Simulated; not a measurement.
```
Simulated STM of Cr monolayer on V(100), started ferromagnetic
1.0
     4.27092    0.00000    0.00000
     0.00000    4.27092    0.00000
     0.00000    0.00000   24.46710
V Cr
10 2
Direct
  0.00000 0.50000 0.34741
  0.50000 0.00000 0.34741
  0.00000 0.00000 0.40912
  0.50000 0.50000 0.40912
  0.00000 0.50000 0.46783
  0.50000 0.00000 0.46783
  0.00000 0.00000 0.52959
  0.50000 0.50000 0.52959
  0.00000 0.50000 0.59177
  0.50000 0.00000 0.59177
  0.00000 0.00000 0.64403
  0.50000 0.50000 0.64403
# method: plane-wave DFT, PBE, built-in PAW; Tersoff-Hamann images (and 1 further level or step)
# program: unnamed code
# settings of one run: cutoff 420 eV, 14×14×1 k-mesh, Fermi-Dirac occupations, smearing width 0.05 eV, collinear spin, surface Cr monolayer on V(100), started ferromagnetic, biases (-0.3, -1, -2, 0.3, 1, 2) V, heights (3, 4.5) Å, PAW set soft 2, starting moments 0 0 0 0 0 0 0 0 0 0 3 3 μB
# cost: 4 runs, 34 min in all on 4 threads of Arm Neoverse N1, shared host (the runs of this entry)
# notes: The run is spin-polarised, with a total moment of 2.56 μB a cell (absolute 7.22). The program’s warnings: look outside group, minimisation memory short and xc potential rough in thin density. The in-plane cell was held at the value typed in, not relaxed.
# work function: 3.72 eV
# filled states, sample bias -0.3 V, setpoint the mean density at 3 Å: corrugation 0.0088 Å, too flat to name a site
# filled states, sample bias -0.3 V, setpoint the mean density at 4.5 Å: corrugation 0.0085 Å, too flat to name a site
# filled states, sample bias -1 V, setpoint the mean density at 3 Å: corrugation 0.019 Å, highest over V
# filled states, sample bias -1 V, setpoint the mean density at 4.5 Å: corrugation 0.016 Å, highest over V
# filled states, sample bias -2 V, setpoint the mean density at 3 Å: corrugation 0.025 Å, highest over V
# filled states, sample bias -2 V, setpoint the mean density at 4.5 Å: corrugation 0.020 Å, highest over V
# empty states, sample bias +0.3 V, setpoint the mean density at 3 Å: corrugation 0.037 Å, highest over Cr
# empty states, sample bias +0.3 V, setpoint the mean density at 4.5 Å: corrugation 0.0020 Å, too flat to name a site
# empty states, sample bias +1 V, setpoint the mean density at 3 Å: corrugation 0.15 Å, highest over Cr
# empty states, sample bias +1 V, setpoint the mean density at 4.5 Å: corrugation 0.026 Å, highest over Cr
# empty states, sample bias +2 V, setpoint the mean density at 3 Å: corrugation 0.20 Å, highest over Cr
# empty states, sample bias +2 V, setpoint the mean density at 4.5 Å: corrugation 0.045 Å, highest over Cr
```

[Logs are printed without paths, hosts, clocks, repeated set-up lines and the standing remarks that a program may print on its own settings, such as how far it seeks lower states.]

[Hosts, paths, dates, database ids (printed as entryN), source tags and the programs' standing remarks are cut or masked in the printed files.]
